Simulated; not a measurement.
# Electroresistance of TaC/ZnO/NbC

Both polarities of the barrier in TaC/ZnO/NbC, relaxed and compared. The lower electrode is TaC rock salt(111), the upper one NbC rock salt(111); the barrier is ZnO wurtzite(0001) (whole bilayers). In the first transport cell, after relaxation, the nearest pair of electrode and barrier is Ta–O at 2.08 Å, along the normal, at the lower face and C–Zn at 2.02 Å, along the normal, at the upper one. All share a net of side 3.168 Å, which strains the lower electrode by +0.0 %, the upper one by -0.4 % and the barrier by -3.7 %, against typed lattice constants near PBE's. The first steps treat the bulk electrodes alone.

Calculated with an electronic-structure code; PBE DFT, plane waves, PAW files, in the first sound run; inputs show where later runs differ.

### 1. The starting structure

Symmetry: Fm-3m, No. 225, cubic system. Conventional cell: a = 4.480 Å, b = 4.480 Å, c = 4.480 Å, α = 90.00°, β = 90.00°, γ = 90.00°. Nearest to Ta lie 6 C at 2.24 Å. Nearest to C lie 6 Ta at 2.24 Å. Farther neighbours are not listed.

As a file:

```cif
data_structure
_symmetry_space_group_name_H-M 'P 1'
_symmetry_Int_Tables_number 1
_cell_length_a 3.1680
_cell_length_b 3.1680
_cell_length_c 7.7593
_cell_angle_alpha 90.000
_cell_angle_beta 90.000
_cell_angle_gamma 120.000
_cell_volume 67.44
loop_
_atom_site_label
_atom_site_type_symbol
_atom_site_fract_x
_atom_site_fract_y
_atom_site_fract_z
_atom_site_occupancy
Ta1 Ta 0.00000 0.00000 0.00000 1
C2 C 0.33333 0.66667 0.16667 1
Ta3 Ta 0.66667 0.33333 0.33333 1
C4 C 0.00000 0.00000 0.50000 1
Ta5 Ta 0.33333 0.66667 0.66667 1
C6 C 0.66667 0.33333 0.83333 1
```

### 2. Layer spacing of the electrode, electrode TaC rock salt(111)

The electrode is held to the junction's net and relaxed along the normal; its spacing is used for the ideal lead layers.

The input, input.yaml:

```yaml
crystal:
  lattice:
    - [3.168, 0.0, 0.0]
    - [-1.584, 2.7435684792, 0.0]
    - [0.0, 0.0, 7.7593104968]
  atoms:
    - { symbol: Ta, position: [0.0, 0.0, 0.0] }
    - { symbol: C, position: [0.3333333333, 0.6666666667, 0.1666666667] }
    - { symbol: Ta, position: [0.6666666667, 0.3333333333, 0.3333333333] }
    - { symbol: C, position: [0.0, 0.0, 0.5] }
    - { symbol: Ta, position: [0.3333333333, 0.6666666667, 0.6666666667] }
    - { symbol: C, position: [0.6666666667, 0.3333333333, 0.8333333333] }
kpoints:
  mp_grid: { grid: [12, 12, 4] }
scf:
  occupations: { method: fermi_dirac, width: 0.1 }
  max_iter: 150
hamiltonian:
  xc: pbe
relax:
  f_tol: 0.01
  max_steps: 40
  cell: { fix: [a, b, angles] }
```

On the command line:

```
dft run input.yaml --threads 4 --pin off --max-ram 10240MiB --backend cpu --events-out ev --progress --plain --runs-dir out
```

Numbers of over 12 decimals in the logs are rounded to 6 here.

The log of the run:

```text
Engine: dft, aarch64-unknown-linux-gnu
Pseudopotentials: kind: paw
Pseudopotential: Ta, paw, valence charge 13, recommended cutoff 420 eV (normal), Ta.paw
Pseudopotential: C, paw, valence charge 4, recommended cutoff 420 eV (normal), C.paw
Functional definition: PBE
  parameter kappa = 0.804
  parameter beta = 0.066725
  exchange = pbe_x(kappa = kappa, mu = beta*pi^2/3)
  correlation = pbe_c(beta = beta)
Crystal: 6 atoms, lattice volume = 67.441 Å³
Basis set: ecut = 420 eV, 1333 PW (Γ), exchange–correlation on 48×48×108 points (8 copies of the dense FFT grid, shifted against one another)
Bands: 32, of which v1, the nominal top of the filled ones, is band 26 counted from 1 (25 counted from 0)
Symmetry: 36 space group operations
Space group: R-3m (ITA 166), of the structure as read, at distance tolerance 4.1e-5 Å
k-points: 69 of 576
Non-local potential: Ta, projectors of the file, l = 0: 3, l = 1: 2, l = 2: 2, l = 3: 1
Non-local potential: C, projectors of the file, l = 0: 2, l = 1: 2, l = 2: 1
PAW form: soft (Blöchl's): semilocal exchange-correlation on the pseudo side does not see the compensation charge
PAW one-centre angular grid: Ta, 590 points (default); XC on 64 Gauss nodes
PAW one-centre angular grid: C, 110 points (default); XC on 64 Gauss nodes
Initial density: superposition of atomic densities (neutral atoms: chi_scale 0, normalization atom), corrected by the library's trained network
Initial wavefunctions: pseudopotential atomic-orbital guess
Functional: x = pbe(κ = 0.804, μ = 0.219515), c = pbe(β = 0.066725)
SCF iter   1: F=—  HF=-30553.193183 eV  |F-HF|=—  |Δ(HF+E_count)|=         —  Δρ=1.99e-3  dr2=2.23e-3  ethr=1.77e-3  ⟨swp⟩=5.3  Hψ=9026  notcnv=0
preconditioner: auto → Kerker (q_TF=auto, 2.604 Å⁻¹)  [metal: Δε(μ)=0.033 eV  Ē_g=8.304 eV  σ=0.100 eV  W_gap=0.08  n_scr=24 (ndim 8)  ℏωp=23.5 eV  f_vac=0.000  D(μ)=1.72/eV (n_scr^D=4)]
SCF iter   2: F=—  HF=-30553.192793 eV  |F-HF|=—  |Δ(HF+E_count)|=   3.90e-4  Δρ=1.01e-3  dr2=3.52e-4  ethr=4.37e-6  ⟨swp⟩=2.0  Hψ=4425  notcnv=0
SCF iter   3: F=—  HF=-30553.193026 eV  |F-HF|=—  |Δ(HF+E_count)|=   2.33e-4  Δρ=3.22e-4  dr2=3.18e-5  ethr=6.89e-7  ⟨swp⟩=2.0  Hψ=3083  notcnv=0
SCF iter   4: F=—  HF=-30553.193094 eV  |F-HF|=—  |Δ(HF+E_count)|=   6.74e-5  Δρ=5.53e-5  dr2=2.02e-6  ethr=6.24e-8  ⟨swp⟩=2.0  Hψ=2910  notcnv=0
iter 5 did not close the SCF: its close was put off for the readings that it lacked (scf_convergence_deferred on its scf_iter line)
SCF iter   5: F=-30553.193094 eV  HF=-30553.193094 eV  |F-HF|=2.99e-8  |Δ(HF+E_count)|=   1.32e-7  Δρ=1.55e-5  dr2=9.57e-8  ethr=3.96e-9  ⟨swp⟩=2.0  Hψ=3112  notcnv=0
SCF iter   6: F=-30553.193094 eV  HF=-30553.193094 eV  |F-HF|=3.17e-9  |Δ(HF+E_count)|=   4.93e-9  Δρ=3.73e-6  dr2=5.98e-9  ethr=1.88e-10  ⟨swp⟩=2.5  Hψ=6975  notcnv=0
SCF 1 converged in 6 iterations: F = -30553.193094 eV  dr2 = 5.98e-9
  greatest PAW one-centre occupation: 0.999 electrons in one spin orbital (limit 2), on the Ta atom at site 4 (counted from 0), in its partial waves of l = 0
relax step   1: F+E_penalty+E_count = -30553.19309391 eV  Δ(F+E_penalty+E_count) = +0.000e0 eV  max|allowed force component| = 1.330e-26 eV/Å  Δτ_max = 0.0000 Å  P = -0.924 GPa  Ω = 67.441 Å³  fix = [a, b, alpha, beta, gamma]  reactions: a -0.904, b -0.904 GPa  (6 SCF iters, dr2 threshold 1.00e-7 eV, accepted)
Crystal: 6 atoms, lattice volume = 67.197 Å³
Basis set: ecut = 420 eV, 1297 PW (Γ), exchange–correlation on 48×48×108 points (8 copies of the dense FFT grid, shifted against one another)
Initial density: handed on by an earlier stage of this run
Initial wavefunctions: those handed on with the density
iter 1 solved again at ethr=8.80e-7 eV; its pass at ethr=3.10e-3 eV (dr2=4.49e-4 eV) is discarded
SCF iter   1: F=—  HF=-30553.193496 eV  |F-HF|=—  |Δ(HF+E_count)|=         —  Δρ=7.38e-4  dr2=4.24e-4  ethr=8.80e-7  ⟨swp⟩=2.5  Hψ=11184  notcnv=0
preconditioner: auto → Kerker (q_TF=auto, 2.606 Å⁻¹)  [metal: Δε(μ)=0.022 eV  Ē_g=8.320 eV  σ=0.100 eV  W_gap=0.05  n_scr=24 (ndim 8)  ℏωp=23.5 eV  f_vac=0.000  D(μ)=1.70/eV (n_scr^D=4)]
SCF iter   2: F=—  HF=-30553.193445 eV  |F-HF|=—  |Δ(HF+E_count)|=   5.15e-5  Δρ=2.23e-4  dr2=3.21e-5  ethr=8.32e-7  ⟨swp⟩=2.0  Hψ=3087  notcnv=0
SCF iter   3: F=—  HF=-30553.193438 eV  |F-HF|=—  |Δ(HF+E_count)|=   7.12e-6  Δρ=7.98e-5  dr2=3.69e-6  ethr=6.29e-8  ⟨swp⟩=2.0  Hψ=3081  notcnv=0
SCF iter   4: F=-30553.193437 eV  HF=-30553.193437 eV  |F-HF|=3.89e-9  |Δ(HF+E_count)|=   9.42e-7  Δρ=1.11e-5  dr2=6.19e-8  ethr=1.18e-9  ⟨swp⟩=5.0  Hψ=8098  notcnv=0
SCF 2 converged in 4 iterations: F = -30553.193437 eV  dr2 = 6.19e-8
relax step   2: F+E_penalty+E_count = -30553.19343658 eV  Δ(F+E_penalty+E_count) = -3.427e-4 eV  max|allowed force component| = 9.945e-27 eV/Å  Δτ_max = 0.0000 Å  P = +0.254 GPa  Ω = 67.197 Å³  energy of the carried Pulay correction = +4.521e-4 eV  fix = [a, b, alpha, beta, gamma]  (4 SCF iters, dr2 threshold 6.00e-7 eV, rejected (line search))
Crystal: 6 atoms, lattice volume = 67.328 Å³
iter 1 solved again at ethr=2.54e-7 eV; its pass at ethr=3.10e-3 eV (dr2=1.29e-4 eV) is discarded
SCF iter   1: F=—  HF=-30553.193627 eV  |F-HF|=—  |Δ(HF+E_count)|=         —  Δρ=3.98e-4  dr2=1.23e-4  ethr=2.54e-7  ⟨swp⟩=2.6  Hψ=11094  notcnv=0
preconditioner: auto → Kerker (q_TF=auto, 2.605 Å⁻¹)  [metal: Δε(μ)=0.022 eV  Ē_g=8.302 eV  σ=0.100 eV  W_gap=0.06  n_scr=24 (ndim 8)  ℏωp=23.5 eV  f_vac=0.000  D(μ)=1.71/eV (n_scr^D=4)]
SCF iter   2: F=—  HF=-30553.193598 eV  |F-HF|=—  |Δ(HF+E_count)|=   2.91e-5  Δρ=1.18e-4  dr2=8.74e-6  ethr=2.41e-7  ⟨swp⟩=2.0  Hψ=3089  notcnv=0
SCF iter   3: F=—  HF=-30553.193644 eV  |F-HF|=—  |Δ(HF+E_count)|=   4.65e-5  Δρ=4.12e-5  dr2=9.39e-7  ethr=1.71e-8  ⟨swp⟩=2.0  Hψ=3089  notcnv=0
SCF iter   4: F=—  HF=-30553.193646 eV  |F-HF|=—  |Δ(HF+E_count)|=   1.72e-6  Δρ=5.56e-6  dr2=1.58e-8  ethr=1.84e-9  ⟨swp⟩=3.0  Hψ=4176  notcnv=0
SCF iter   5: F=—  HF=-30553.193646 eV  |F-HF|=—  |Δ(HF+E_count)|=  4.40e-10  Δρ=1.04e-6  dr2=5.91e-10  ethr=3.10e-11  ⟨swp⟩=2.6  Hψ=3150  notcnv=0
SCF iter   6: F=-30553.193646 eV  HF=-30553.193646 eV  |F-HF|=7.28e-12  |Δ(HF+E_count)|=  5.09e-11  Δρ=2.07e-7  dr2=2.22e-11  ethr=1.00e-12  ⟨swp⟩=5.0  Hψ=7569  notcnv=0
SCF 3 converged in 6 iterations: F = -30553.193646 eV  dr2 = 2.22e-11
relax step   3: F+E_penalty+E_count = -30553.19364589 eV  Δ(F+E_penalty+E_count) = -5.520e-4 eV  max|allowed force component| = 1.823e-27 eV/Å  Δτ_max = 0.0000 Å  P = -0.380 GPa  Ω = 67.328 Å³  energy of the carried Pulay correction = +2.096e-4 eV  fix = [a, b, alpha, beta, gamma]  reactions: a -0.568, b -0.568 GPa  (6 SCF iters, accepted)
Initial wavefunctions: pseudopotential atomic-orbital guess (no wavefunctions were taken with the density)
iter 1 solved again at ethr=3.00e-8 eV; its pass at ethr=3.10e-3 eV (dr2=1.53e-5 eV) is discarded
SCF iter   1: F=—  HF=-30553.193440 eV  |F-HF|=—  |Δ(HF+E_count)|=         —  Δρ=6.78e-6  dr2=4.28e-9  ethr=3.00e-8  ⟨swp⟩=3.6  Hψ=15392  notcnv=0
preconditioner: auto → Kerker (q_TF=auto, 2.605 Å⁻¹)  [metal: Δε(μ)=0.015 eV  Ē_g=8.305 eV  σ=0.100 eV  W_gap=0.04  n_scr=24 (ndim 8)  ℏωp=23.5 eV  f_vac=0.000  D(μ)=1.71/eV (n_scr^D=4)]
SCF iter   2: F=—  HF=-30553.193489 eV  |F-HF|=—  |Δ(HF+E_count)|=   4.89e-5  Δρ=3.70e-6  dr2=1.13e-9  ethr=8.38e-12  ⟨swp⟩=3.0  Hψ=4583  notcnv=0
SCF iter   3: F=-30553.193489 eV  HF=-30553.193489 eV  |F-HF|=2.18e-11  |Δ(HF+E_count)|=   3.35e-9  Δρ=3.38e-7  dr2=1.82e-11  ethr=1.00e-12  ⟨swp⟩=3.0  Hψ=9036  notcnv=0
SCF 4 converged in 3 iterations: F = -30553.193489 eV  dr2 = 1.82e-11
relax step   4: F+E_penalty+E_count = -30553.19348885 eV  Δ(F+E_penalty+E_count) = +1.570e-4 eV  max|allowed force component| = 2.606e-27 eV/Å  Δτ_max = 0.0000 Å  P = -0.384 GPa  Ω = 67.328 Å³  fix = [a, b, alpha, beta, gamma]  reactions: a -0.570, b -0.570 GPa  stress off target by 1.13e-2 GPa on what of the cell is left free  SCF on the basis re-selected at this cell (its energy is not comparable with the rows above)  (3 SCF iters)
basis re-selected at this cell: Δ(F+E_penalty+E_count) = +1.570e-4 eV, ΔP = -0.004 GPa vs the last step (what re-selecting the basis moved, of the pressure what is left beyond the Pulay correction that the steps carried, after the strain that the cell walked since its last selection, with what the two solves' SCF thresholds leave and, on support functions, any second-order correction that the steps lacked; it is no m [...]
SCF converged after 3 iterations
Free energy (F): -30553.193489 eV
Harris-Foulkes:  -30553.193489 eV  (|F-HF|=2.18e-11)
Internal energy: -30553.135691 eV  (E = F + TS)
E sigma→0 (E₀):  -30553.164590 eV
Entropy (-TS):   -0.057798 eV (-9.633 meV/atom)
Fermi energy:    19.701019 eV
--- Per-component energies (eV) ---
  E_band       = -208.453068
  E_kinetic    = 1368.247182
  E_local      = -1685.486463  (includes V_loc(G=0)·N_el)
  E_nonlocal   = 122.343643
  E_hartree    = 571.084324
  E_xc         = -803.572801
  E_vxc        = -796.271554  (∫ρ·V_xc dr)
  E_paw        = -25487.412589  (= ΣΔE_a)
  E_vpaw       = -359.454929  (= ΣTr[D̂ρ^β])
  E_aug_tail   = 0.000525  (compensation charges beyond the density's cutoff)
  E_ewald      = -4638.339512
  E_smearing   = -0.057798  (= −TS)
  E_closure    = -0.000000  (closes the sum)
  Σ components = -30553.193489   (vs F -30553.193489, Δ=0.00e0)
--- Forces (eV/Å), atoms counted from 1 ---
  atom   1  Ta     0.00000000     0.00000000     0.00000000
  atom   2  C      0.00000000     0.00000000     0.00000000
  atom   3  Ta    -0.00000000    -0.00000000     0.00000000
  atom   4  C      0.00000000     0.00000000     0.00000000
  atom   5  Ta     0.00000000     0.00000000     0.00000000
  atom   6  C     -0.00000000     0.00000000    -0.00000000
  max |Σ_I F_I| component: 1.60e-27 eV/Å
--- Stress (GPa, compression-positive) ---
       -0.569633       0.000000      -0.000000
       -0.000000      -0.569633      -0.000000
       -0.000000      -0.000000      -0.011319
  P = ⅓ Tr σ = -0.3835 GPa (-3.835 kbar)
--- Relaxed structure (3 steps of the walk, 2 accepted, 1 SCFs on fresh bases) ---
  F+E_penalty+E_count = -30553.19348885 eV   max|allowed force component| = 2.606e-27 eV/Å   (the final SCF, on the basis selected at the relaxed cell)
  cell:  # Å, volume = 67.3277 Å³
    - [3.168000, 0, 0]
    - [-1.584000, 2.743568, 0]
    - [0, 0, 7.746271]
  atoms:
    - { symbol: Ta, position: [0, 0, 0] }
    - { symbol: C, position: [0.333333, 0.666667, 0.166667] }
    - { symbol: Ta, position: [0.666667, 0.333333, 0.333333] }
    - { symbol: C, position: [0, 0, 0.5] }
    - { symbol: Ta, position: [0.333333, 0.666667, 0.666667] }
    - { symbol: C, position: [0.666667, 0.333333, 0.833333] }
```

The job ended after 8 s (4 threads of Arm Neoverse V1, shared host; peak memory 0.45 GiB; 29 s of CPU time).

The steps of the relaxation:

```csv
step,energy less that of the first step (eV),largest force component (eV/Å),pressure (GPa),volume (Å³)
1,0.0000,0.0000,-0.92,67.44
2,-0.0003,0.0000,0.25,67.20
3,-0.0006,0.0000,-0.38,67.33
4*,-0.0004,0.0000,-0.38,67.33
```

Relaxation steps marked * repeat the geometry before them on a plane-wave basis chosen anew for their cell, so energy and pressure can jump there. Relaxation step 2 was tried and not accepted.

The run keeps the 36 symmetry operations that it works with, so distortions that break them were not tested.

```csv
cell as run,before,after,change
a (Å),3.168,3.168,+0.0 %
b (Å),3.168,3.168,+0.0 %
c (Å),7.759,7.746,-0.2 %
volume (Å³/atom),11.24,11.22,-0.2 %
```

The relaxed structure:

```xyz
6
Lattice="3.1680 0.0000 0.0000 -1.5840 2.7436 0.0000 0.0000 0.0000 7.7463" Properties=species:S:1:pos:R:3 pbc="T T T"
Ta    0.0000    0.0000    0.0000
C     0.0000    1.8290    1.2910
Ta    1.5840    0.9145    2.5821
C     0.0000    0.0000    3.8731
Ta    0.0000    1.8290    5.1642
C     1.5840    0.9145    6.4552
```

Numbers from this step:

```
free energy  : -30553.1935 eV
Fermi energy : 19.70 eV
pressure     : -0.3835 GPa
```

The cell shrank by 0.2 % in volume.

(Part 1 of 6 ends here.)

[Logs are printed without paths, hosts, clocks, repeated set-up lines and the standing remarks that a program may print on its own settings, such as how far it seeks lower states.]

[Hosts, paths, dates, database ids (printed as entryN), source tags and the programs' standing remarks are cut or masked in the printed files.]
